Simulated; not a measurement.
# Gap against volume in random alloy of the diamond Si-Ge line, x = 0.25 (64 atoms)

The cell holds 64 atoms: 48 Si and 16 Ge. Its edges and angles: a = 11.094 Å, b = 11.091 Å, c = 11.092 Å, α = 90.0°, β = 90.0°, γ = 90.0°. It derives from Si (diamond Si-Ge) and Ge, repeated 2×2×2. The starting structure: Diamond Si-Ge: 64 atoms, 16 of 64 Si sites given to Ge at random, cell and internal coordinates interpolated linearly between the end members (Vegard's rule); not relaxed, displaced by a Gaussian of 0.02 Å. Lattice constants are starting values near those of PBE.

Calculated with an electronic-structure code: Kohn-Sham DFT, PBE, PAW (set soft_2), plane waves; cutoff 420 eV, Γ point, fermi-dirac smearing of 0.025 eV. The relaxed cell was scaled evenly and the atoms were relaxed at each volume. The gap is that between the highest filled and the lowest empty Kohn-Sham level on the run's k-points.

| volume (Å³/atom) | gap (eV) |
| --- | --- |
| 19.193 | 0.4493 |
| 20.046 | 0.539 |
| 20.686 | 0.5963 |
| 21.326 | 0.6467 |
| 21.965 | ? |
| 22.605 | 0.6956 |

**Question.** Fit a straight line in ln V to the rows given and interpolate to the withheld row.

Worked fit:

A volume deformation potential makes the spacing linear in u = ln(V/V0), with V0 = 21.326 Å³ the relaxed volume; v is the spacing.

```
u = ln(V/V0)  v (eV)
   -0.105361  0.4493
  -0.0618763   0.539
  -0.0304594  0.5963
           0  0.6467
   0.0582687  0.6956
```

With n = 5: mean u = -0.0278857, mean v = 0.58538, Σ(u − ū)² = 0.015365, Σ(u − ū)(v − v̄) = 0.023297. Slope b = 0.023297 / 0.015365 = 1.5163; intercept a = v̄ − b ū = 0.62766.

At the withheld volume u = 0.02956, and v = a + b u.

Prediction at 21.965: 0.6725 eV. The run gave 0.6872 eV, so the fit is low by 0.015 eV (2.1 % of the value).

The slope, +1.52 eV, says that the spacing widens on expansion. Among the rows given, the largest miss of the fit is at 22.605, by 0.020 eV (8.3 % of the range of the table).

Limits: The table spans 16 % in volume, wide for a linear law. Semilocal functionals tend to put gaps under measured ones. Only the Γ point is sampled. The mesh needn't hold the band edges.

Wall times in the study that this comes from, which may hold more runs than are used here (PBE, Si3Ge, 64 atoms, k-mesh 1×1×1, cutoff 420 eV), all on 4 threads of Arm Neoverse V2, shared host:

| run | runs | wall time |
| --- | --- | --- |
| SCF and DOS | 1 | 13 s |
| relaxation of atoms | 5 | 16 to 17 s each |

[Logs are printed without paths, hosts, clocks, repeated set-up lines and the standing remarks that a program may print on its own settings, such as how far it seeks lower states.]

[Hosts, paths, dates, database ids (printed as entryN), source tags and the programs' standing remarks are cut or masked in the printed files.]
